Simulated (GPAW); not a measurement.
**Work function of Cl/Al(100) at several levels**

Aim: the work function of both faces of Cl/Al(100), and its spread over functionals and bases.

Main program and level: GPAW 26.7.0; GPAW, PAW setups; slab in vacuum, relaxation, in the first sound run; inputs show where later runs differ.

## (1) The structure

The cell holds 5 atoms: 4 Al and 1 Cl. Its edges and angles: a = 2.864 Å, b = 2.864 Å, c = 23.251 Å, α = 90.0°, β = 90.0°, γ = 90.0°. Vacuum lies along c.

## (2) Relaxing the atoms

Forces are removed first; all later runs use this geometry. The lowest 2 atoms are held at bulk positions and keep their forces.

File run.py:

```python
import json
import numpy as np
from ase import Atoms
from ase.constraints import FixAtoms
from ase.optimize import BFGS
from gpaw import GPAW, PW

slab = Atoms(
    ['Al', 'Al', 'Al', 'Al', 'Cl'],
    positions=[
        [1.43189, 1.43189, 8.00000],
        [0.00000, 0.00000, 10.02500],
        [1.43189, 1.43189, 12.05000],
        [0.00000, 0.00000, 14.07500],
        [1.43189, 1.43189, 15.25058]],
    cell=[[2.86378, 0.0, 0.0], [0.0, 2.86378, 0.0], [0.0, 0.0, 23.25058]],
    pbc=[True, True, False])

slab.calc = GPAW(mode=PW(400), xc='PBE', kpts={'size': (11, 11, 1), 'gamma': True},
                 occupations={'name': 'fermi-dirac', 'width': 0.1}, nbands='200%',
                 convergence={'density': 1e-05}, maxiter=200,
                 poissonsolver={'dipolelayer': 'xy'},
                 symmetry={'tolerance': 1e-3, 'extra_ids': [1, 1, 0, 0, 0]}, txt='slab.txt')
result = {}
slab.set_constraint(FixAtoms([0, 1]))
path = []
opt = BFGS(slab, maxstep=0.2)
opt.attach(lambda: path.append((slab.get_potential_energy(), slab.positions.tolist(), slab.get_forces().tolist())))
result['relaxed'] = bool(opt.run(fmax=0.03, steps=40))
result['path'] = path
energy = slab.get_potential_energy()
fermi = slab.calc.get_fermi_level()
v = slab.calc.get_electrostatic_potential().mean((0, 1)) - fermi
n = slab.calc.get_pseudo_density().mean((0, 1))
L = slab.cell[2, 2]
z = np.arange(len(v)) * L / len(v)
low, high = slab.positions[:, 2].min(), slab.positions[:, 2].max()
below, above = np.interp([low - 5.8, high + 5.8], z, v)
slopes = [np.interp(x, z, np.gradient(v, z)) for x in (low - 5.8, high + 5.8)]
eps = np.array([[slab.calc.get_eigenvalues(k, s) for k in range(len(slab.calc.get_ibz_k_points()))]
                for s in range(slab.calc.get_number_of_spins())]) - fermi
top, bottom = eps[eps < 0].max(), eps[eps > 0].min()
dipole = slab.get_dipole_moment()[2]
print(f'energy {energy:.4f} eV, Fermi level {fermi:.4f} eV, dipole {dipole:.5f} e A')
print(f'potential 5.8 A off the faces, from the Fermi level: lower {below:.4f} eV, upper {above:.4f} eV')
print(f'slope of the potential there: lower {slopes[0]:.5f}, upper {slopes[1]:.5f} eV/A')
print(f'nearest levels on the mesh: {top:.4f} and {bottom:.4f} eV')
print('magnetic moment', round(slab.get_magnetic_moment(), 3))
result.update(energy=energy, fermi=fermi, dipole=dipole, below=below, above=above, slopes=slopes, edges=[top, bottom],
              z=z.tolist(), v=v.tolist(), n=n.tolist(), positions=slab.positions.tolist(),
              forces=slab.get_forces(apply_constraint=False).tolist(), moments=slab.get_magnetic_moments().tolist())
json.dump(result, open('result.json', 'w'))
```

Launch:

```console
OMP_NUM_THREADS=1 OPENBLAS_NUM_THREADS=1 python run.py
```

Output:

```text
Step          Energy          fmax
BFGS:    0      -16.091923        3.326224
BFGS:    1      -16.362781        2.589195
BFGS:    2      -16.766424        0.429389
BFGS:    3      -16.774676        0.414059
BFGS:    4      -16.781772        0.321753
BFGS:    5      -16.789249        0.294251
BFGS:    6      -16.792944        0.160833
BFGS:    7      -16.793724        0.067152
BFGS:    8      -16.793935        0.069951
BFGS:    9      -16.794378        0.090682
BFGS:   10      -16.795233        0.118232
BFGS:   11      -16.796612        0.122035
BFGS:   12      -16.797871        0.079626
BFGS:   13      -16.798347        0.028444
energy -16.7671 eV, Fermi level 0.8990 eV, dipole -0.00955 e A
potential 5.8 A off the faces, from the Fermi level: lower 4.0741 eV, upper 4.2851 eV
slope of the potential there: lower -0.00006, upper 0.00003 eV/A
nearest levels on the mesh: -0.0707 and 0.0368 eV
magnetic moment 0.0
```

Run time: 4.7 min. Hardware: 1 thread of Arm Neoverse V2, shared host; peak memory 0.2 GiB.

Relaxation path:

| step | energy less that of the first step (eV) | largest force (eV/Å) |
| --- | --- | --- |
| 1 | 0.0000 | 3.3262 |
| 2 | -0.2725 | 2.5892 |
| 3 | -0.6729 | 0.4294 |
| 4 | -0.6809 | 0.4141 |
| 5 | -0.6874 | 0.3218 |
| 6 | -0.6940 | 0.2943 |
| 7 | -0.6970 | 0.1608 |
| 8 | -0.6976 | 0.0672 |
| 9 | -0.6977 | 0.0700 |
| 10 | -0.6980 | 0.0907 |
| 11 | -0.6985 | 0.1182 |
| 12 | -0.6993 | 0.1220 |
| 13 | -0.6999 | 0.0796 |
| 14 | -0.7001 | 0.0284 |

The atoms that moved most (Å):

| atom | dx | dy | dz | length |
| --- | --- | --- | --- | --- |
| Cl5 | 0.000 | 0.000 | 0.339 | 0.339 |
| Al4 | 0.000 | 0.000 | -0.117 | 0.117 |
| Al3 | 0.000 | 0.000 | -0.033 | 0.033 |

Final coordinates:

```
Al Cl
1.0
     2.86378    0.00000    0.00000
     0.00000    2.86378    0.00000
     0.00000    0.00000   23.25058
Al Cl
4 1
Direct
  0.50000 0.50000 0.34408
  0.00000 0.00000 0.43117
  0.50000 0.50000 0.51686
  0.00000 0.00000 0.60032
  0.50000 0.50000 0.67050
```

This step gave:

```
dipole along the normal                    : -0.009547 e·Å
levels nearest the Fermi level on the mesh : -0.07073, 0.03677 eV from the Fermi level
upper work function                        : 4.285 eV
lower work function                        : 4.074 eV
```

The electrostatic potential energy of an electron (without an applied field's), less the Fermi level, planar mean oscillates, so the rows of the table below give means over windows of 1.94 Å about each position, cut where the curve ends. Its maxima inside the range that stand out by 2 % of the span (Å: eV): 9.0: -2.13, 11.0: -2.39, 13.0: -2.66, 14.9: -5.10. Its minima: 8.0: -13.4, 10.0: -13.6, 12.1: -13.7, 14.0: -14.3, 15.6: -21.5.

Table of electrostatic potential energy of an electron (without an applied field's), less the Fermi level, planar mean by z; means over each step:

z (Å), electrostatic potential energy of an electron (without an applied field's), less the Fermi level, planar mean (eV) and a bar from the least value:
```
     0.97        4.1 ##############################
     2.91        4.1 ##############################
     4.85        4.0 ##############################
     6.79       -0.1 #####################
     8.73       -7.0 #######
    10.67       -7.3 #######
    12.61       -7.7 ######
    14.55      -10.7 
    16.49       -2.9 ################
    18.43        4.3 ##############################
    20.37        4.3 ##############################
    22.31        4.3 ##############################
```

Table of pseudo valence density, planar mean by z:

z (Å), pseudo valence density, planar mean (e/Å³) and a bar from the least value:
```
     0.00      0.000 
     0.65      0.000 
     1.29      0.000 
     1.94      0.000 
     2.58      0.000 
     3.01      0.000 
     3.66      0.000 
     4.31      0.000 
     4.95      0.001 
     5.60      0.004 
     6.24      0.020 #
     6.89      0.077 ####
     7.53      0.162 #########
     8.18      0.150 ########
     8.61      0.198 ###########
     9.26      0.199 ###########
     9.90      0.141 ########
    10.55      0.198 ###########
    11.19      0.206 ###########
    11.84      0.149 ########
    12.49      0.198 ###########
    13.13      0.224 ############
    13.78      0.155 ########
    14.42      0.209 ###########
    14.85      0.376 ####################
    15.50      0.563 ##############################
    16.15      0.410 ######################
    16.79      0.059 ###
    17.44      0.006 
    18.08      0.001 
    18.73      0.000 
    19.38      0.000 
    20.02      0.000 
    20.45      0.000 
    21.10      0.000 
    21.74      0.000 
    22.39      0.000 
    23.04      0.000
```

The relaxation lowered the energy of the cell by 0.700 eV (energies extrapolated to zero smearing; the optimiser's log prints free energies). The largest force left on a free atom is 0.028 eV/Å.

## (3) The slab's potential

The work function is the vacuum plateau of the electrostatic potential less the Fermi level; a dipole layer lets the two faces have plateaus of their own.

This step: GPAW, PAW setups; slab in vacuum (GPAW 26.7.0).

run.py: that of step 2 with these lines changed.

```diff
@@ -3,4 +3,2 @@
 from ase import Atoms
-from ase.constraints import FixAtoms
-from ase.optimize import BFGS
 from gpaw import GPAW, PW
@@ -12,5 +10,5 @@
         [0.00000, 0.00000, 10.02500],
-        [1.43189, 1.43189, 12.05000],
-        [0.00000, 0.00000, 14.07500],
-        [1.43189, 1.43189, 15.25058]],
+        [1.43189, 1.43189, 12.01738],
+        [0.00000, 0.00000, 13.95784],
+        [1.43189, 1.43189, 15.58946]],
     cell=[[2.86378, 0.0, 0.0], [0.0, 2.86378, 0.0], [0.0, 0.0, 23.25058]],
@@ -22,10 +20,4 @@
                  poissonsolver={'dipolelayer': 'xy'},
-                 symmetry={'tolerance': 1e-3, 'extra_ids': [1, 1, 0, 0, 0]}, txt='slab.txt')
+                 symmetry={'tolerance': 1e-3}, txt='slab.txt')
 result = {}
-slab.set_constraint(FixAtoms([0, 1]))
-path = []
-opt = BFGS(slab, maxstep=0.2)
-opt.attach(lambda: path.append((slab.get_potential_energy(), slab.positions.tolist(), slab.get_forces().tolist())))
-result['relaxed'] = bool(opt.run(fmax=0.03, steps=40))
-result['path'] = path
 energy = slab.get_potential_energy()
```

Output:

```text
energy -16.7671 eV, Fermi level 0.8990 eV, dipole -0.00956 e A
potential 5.8 A off the faces, from the Fermi level: lower 4.0741 eV, upper 4.2850 eV
slope of the potential there: lower -0.00005, upper 0.00003 eV/A
nearest levels on the mesh: -0.0707 and 0.0368 eV
magnetic moment 0.0
```

Wall time 27 s (1 thread); peak memory 0.19 GiB.

This step gave:

```yaml
dipole_along_the_normal: -0.009555 e·Å
levels_nearest_the_fermi_level_on_the_mesh: -0.07073, 0.03676 eV from the Fermi level
```

Table of electrostatic potential energy of an electron (without an applied field's), less the Fermi level, planar mean by z:

| z (Å) | electrostatic potential energy of an electron (without an applied field's), less the Fermi level, planar mean (eV) |
| --- | --- |
| 0.0 | 4.18 |
| 0.5 | 4.07 |
| 1.0 | 4.07 |
| 1.5 | 4.07 |
| 2.0 | 4.07 |
| 2.5 | 4.07 |
| 3.0 | 4.07 |
| 3.5 | 4.07 |
| 4.0 | 4.07 |
| 4.5 | 4.07 |
| 5.0 | 4.05 |
| 5.5 | 3.99 |
| 6.0 | 3.77 |
| 6.5 | 2.97 |
| 7.0 | 0.444 |
| 7.5 | -6.25 |
| 8.0 | -13.3 |
| 8.5 | -6.67 |
| 9.0 | -2.17 |
| 9.5 | -6.30 |
| 10.0 | -13.5 |
| 10.5 | -7.27 |
| 11.0 | -2.40 |
| 11.5 | -6.51 |
| 12.0 | -13.6 |
| 12.5 | -7.21 |
| 13.0 | -2.68 |
| 13.5 | -7.72 |
| 14.0 | -14.3 |
| 14.5 | -7.47 |
| 15.0 | -6.47 |
| 15.5 | -20.8 |
| 16.0 | -8.43 |
| 16.5 | 1.78 |
| 17.0 | 3.84 |
| 17.5 | 4.20 |
| 18.0 | 4.27 |
| 18.5 | 4.28 |
| 19.0 | 4.28 |
| 19.5 | 4.28 |
| 20.0 | 4.28 |
| 20.5 | 4.28 |
| 21.0 | 4.29 |
| 21.5 | 4.29 |
| 22.0 | 4.29 |
| 22.5 | 4.29 |
| 23.0 | 4.25 |

The pseudo valence density, planar mean oscillates, so the rows of the table below give means over windows of 1 Å about each position, cut where the curve ends. Its maxima inside the range that stand out by 2 % of the span (Å: e/Å³): 7.5: 0.162, 9.5: 0.200, 11.2: 0.206, 13.3: 0.224, 15.3: 0.612. Its minima: 8.0: 0.127, 10.1: 0.136, 12.1: 0.130, 14.0: 0.128.

Pseudo valence density, planar mean against z; means over each step:

| z (Å) | pseudo valence density, planar mean (e/Å³) |
| --- | --- |
| 3 | 5.4e-6 |
| 4 | 8.1e-5 |
| 5 | 0.00119 |
| 6 | 0.0144 |
| 7 | 0.0953 |
| 8 | 0.155 |
| 9 | 0.197 |
| 10 | 0.164 |
| 11 | 0.203 |
| 12 | 0.165 |
| 13 | 0.216 |
| 14 | 0.171 |
| 15 | 0.447 |
| 16 | 0.437 |
| 17 | 0.0498 |
| 18 | 0.00162 |
| 19 | 5.8e-5 |

The potential is flat to 5.5e-5 eV/Å where it is read, so the vacuum is wide enough.

## (4) Self-consistent run: xc = "vdW-DF2"

The same geometry under vdW-DF2, to see how far the functional moves the levels against the vacuum (the van der Waals functionals take revPBE setups).

run.py: that of step 3 with these lines changed.

```diff
@@ -16,3 +16,3 @@
 
-slab.calc = GPAW(mode=PW(400), xc='PBE', kpts={'size': (11, 11, 1), 'gamma': True},
+slab.calc = GPAW(mode=PW(400), xc='vdW-DF2', kpts={'size': (11, 11, 1), 'gamma': True},
                  occupations={'name': 'fermi-dirac', 'width': 0.1}, nbands='200%',
```

Output:

```text
energy -131.8775 eV, Fermi level 0.7139 eV, dipole -0.02333 e A
potential 5.8 A off the faces, from the Fermi level: lower 4.2349 eV, upper 4.7503 eV
slope of the potential there: lower -0.00142, upper 0.00102 eV/A
nearest levels on the mesh: -0.0699 and 0.0166 eV
magnetic moment 0.0
```

Elapsed: 42 s, on 1 thread; peak memory 0.3 GiB.

This step gave:

* dipole along the normal: -0.02333 e·Å
* levels nearest the Fermi level on the mesh: -0.06992, 0.01656 eV from the Fermi level
* upper work function: 4.750 eV
* lower work function: 4.235 eV

The electrostatic potential energy of an electron (without an applied field's), less the Fermi level, planar mean oscillates, so the rows of the table below give means over windows of 1.94 Å about each position, cut where the curve ends. Its maxima inside the range that stand out by 2 % of the span (Å: eV): 9.0: -2.14, 11.0: -2.39, 13.0: -2.66, 14.9: -5.12. Its minima: 8.0: -13.3, 10.0: -13.6, 12.1: -13.7, 14.0: -14.4, 15.6: -21.3.

Electrostatic potential energy of an electron (without an applied field's), less the Fermi level, planar mean against z; means over each step:

| z (Å) | electrostatic potential energy of an electron (without an applied field's), less the Fermi level, planar mean (eV) |
| --- | --- |
| 0.97 | 4.26 |
| 2.91 | 4.23 |
| 4.85 | 4.18 |
| 6.79 | -0.0106 |
| 8.73 | -7.00 |
| 10.67 | -7.34 |
| 12.61 | -7.66 |
| 14.55 | -10.7 |
| 16.49 | -2.63 |
| 18.43 | 4.73 |
| 20.37 | 4.75 |
| 22.31 | 4.74 |

The pseudo valence density, planar mean oscillates, so the rows of the table below give means over windows of 1.94 Å about each position, cut where the curve ends. Its maxima inside the range that stand out by 2 % of the span (Å: e/Å³): 7.5: 0.164, 9.5: 0.200, 11.4: 0.206, 13.3: 0.226, 15.3: 0.615. Its minima: 8.0: 0.128, 10.1: 0.136, 12.1: 0.129, 14.0: 0.126.

Table of pseudo valence density, planar mean by z; means over each step:

z (Å), pseudo valence density, planar mean (e/Å³) and a bar:
```
     2.91      0.000 
     4.85      0.002 
     6.79      0.076 #######
     8.73      0.180 #################
    10.67      0.184 #################
    12.61      0.191 ##################
    14.55      0.315 ##############################
    16.49      0.245 #######################
    18.43      0.001 
    20.37      0.000
```

Force by atom:

| atom | x (eV/Å) | y (eV/Å) | z (eV/Å) | size |
| --- | --- | --- | --- | --- |
| Al1 | 0.000 | 0.000 | -0.102 | 0.102 |
| Al2 | 0.000 | 0.000 | 0.001 | 0.001 |
| Al3 | 0.000 | 0.000 | -0.032 | 0.032 |
| Al4 | 0.000 | 0.000 | -0.246 | 0.246 |
| Cl5 | 0.000 | 0.000 | 0.379 | 0.379 |

The upper face's work function is 4.750 eV, against 4.285 eV in the first plane-wave PBE run at this geometry.

## (5) Self-consistent run: xc = "revPBE"

The same geometry under revPBE, to see how far the functional moves the levels against the vacuum.

run.py: that of step 4 with these lines changed.

```diff
@@ -16,3 +16,3 @@
 
-slab.calc = GPAW(mode=PW(400), xc='vdW-DF2', kpts={'size': (11, 11, 1), 'gamma': True},
+slab.calc = GPAW(mode=PW(400), xc='revPBE', kpts={'size': (11, 11, 1), 'gamma': True},
                  occupations={'name': 'fermi-dirac', 'width': 0.1}, nbands='200%',
```

Output:

```text
energy -15.6165 eV, Fermi level 0.9933 eV, dipole -0.00606 e A
potential 5.8 A off the faces, from the Fermi level: lower 4.0122 eV, upper 4.1461 eV
slope of the potential there: lower -0.00006, upper 0.00003 eV/A
nearest levels on the mesh: -0.0629 and 0.0341 eV
magnetic moment 0.0
```

The job ended after 28 s (1 thread; peak memory 0.19 GiB).

This step gave:

```
dipole along the normal                    : -0.006064 e·Å
levels nearest the Fermi level on the mesh : -0.06291, 0.03414 eV from the Fermi level
upper work function                        : 4.146 eV
lower work function                        : 4.012 eV
```

The electrostatic potential energy of an electron (without an applied field's), less the Fermi level, planar mean oscillates, so the rows of the table below give means over windows of 1.94 Å about each position, cut where the curve ends. Its maxima inside the range that stand out by 2 % of the span (Å: eV): 9.0: -2.21, 11.0: -2.47, 13.0: -2.74, 14.9: -5.22. Its minima: 8.0: -13.5, 10.0: -13.7, 12.1: -13.7, 14.0: -14.5, 15.6: -21.6.

Electrostatic potential energy of an electron (without an applied field's), less the Fermi level, planar mean against z; means over each step:

| z (Å) | electrostatic potential energy of an electron (without an applied field's), less the Fermi level, planar mean (eV) |
| --- | --- |
| 0.97 | 4.02 |
| 2.91 | 4.01 |
| 4.85 | 3.98 |
| 6.79 | -0.121 |
| 8.73 | -7.10 |
| 10.67 | -7.43 |
| 12.61 | -7.74 |
| 14.55 | -10.8 |
| 16.49 | -3.06 |
| 18.43 | 4.13 |
| 20.37 | 4.15 |
| 22.31 | 4.14 |

The upper face's work function is 4.146 eV, against 4.285 eV in the first plane-wave PBE run at this geometry.

## (6) Self-consistent run: xc = "RPBE"

The same geometry under RPBE, to see how far the functional moves the levels against the vacuum.

run.py: that of step 5 with these lines changed.

```diff
@@ -16,3 +16,3 @@
 
-slab.calc = GPAW(mode=PW(400), xc='revPBE', kpts={'size': (11, 11, 1), 'gamma': True},
+slab.calc = GPAW(mode=PW(400), xc='RPBE', kpts={'size': (11, 11, 1), 'gamma': True},
                  occupations={'name': 'fermi-dirac', 'width': 0.1}, nbands='200%',
```

Output:

```text
energy -15.4479 eV, Fermi level 1.0060 eV, dipole -0.00591 e A
potential 5.8 A off the faces, from the Fermi level: lower 4.0110 eV, upper 4.1414 eV
slope of the potential there: lower -0.00006, upper 0.00003 eV/A
nearest levels on the mesh: -0.0611 and 0.0337 eV
magnetic moment 0.0
```

It took 27 s on 1 thread; peak memory 0.19 GiB.

Numbers from this step:

- dipole along the normal: -0.005906 e·Å
- levels nearest the Fermi level on the mesh: -0.06113, 0.03368 eV from the Fermi level
- upper work function: 4.141 eV
- lower work function: 4.011 eV

Electrostatic potential energy of an electron (without an applied field's), less the Fermi level, planar mean against z:

| z (Å) | electrostatic potential energy of an electron (without an applied field's), less the Fermi level, planar mean (eV) |
| --- | --- |
| 0.0 | 4.08 |
| 0.5 | 4.01 |
| 1.0 | 4.01 |
| 1.5 | 4.01 |
| 2.0 | 4.01 |
| 2.5 | 4.01 |
| 3.0 | 4.01 |
| 3.5 | 4.01 |
| 4.0 | 4.01 |
| 4.5 | 4.00 |
| 5.0 | 3.99 |
| 5.5 | 3.93 |
| 6.0 | 3.70 |
| 6.5 | 2.91 |
| 7.0 | 0.380 |
| 7.5 | -6.34 |
| 8.0 | -13.4 |
| 8.5 | -6.77 |
| 9.0 | -2.26 |
| 9.5 | -6.41 |
| 10.0 | -13.7 |
| 10.5 | -7.38 |
| 11.0 | -2.49 |
| 11.5 | -6.62 |
| 12.0 | -13.7 |
| 12.5 | -7.32 |
| 13.0 | -2.78 |
| 13.5 | -7.83 |
| 14.0 | -14.4 |
| 14.5 | -7.64 |
| 15.0 | -6.61 |
| 15.5 | -20.9 |
| 16.0 | -8.56 |
| 16.5 | 1.65 |
| 17.0 | 3.69 |
| 17.5 | 4.05 |
| 18.0 | 4.12 |
| 18.5 | 4.14 |
| 19.0 | 4.14 |
| 19.5 | 4.14 |
| 20.0 | 4.14 |
| 20.5 | 4.14 |
| 21.0 | 4.14 |
| 21.5 | 4.14 |
| 22.0 | 4.14 |
| 22.5 | 4.14 |
| 23.0 | 4.12 |

The upper face's work function is 4.141 eV, against 4.285 eV in the first plane-wave PBE run at this geometry.

(Continued in part 2 of 2.)

[Logs are printed without paths, hosts, clocks, repeated set-up lines and the standing remarks that a program may print on its own settings, such as how far it seeks lower states.]

[Hosts, paths, dates, database ids (printed as entryN), source tags and the programs' standing remarks are cut or masked in the printed files.]
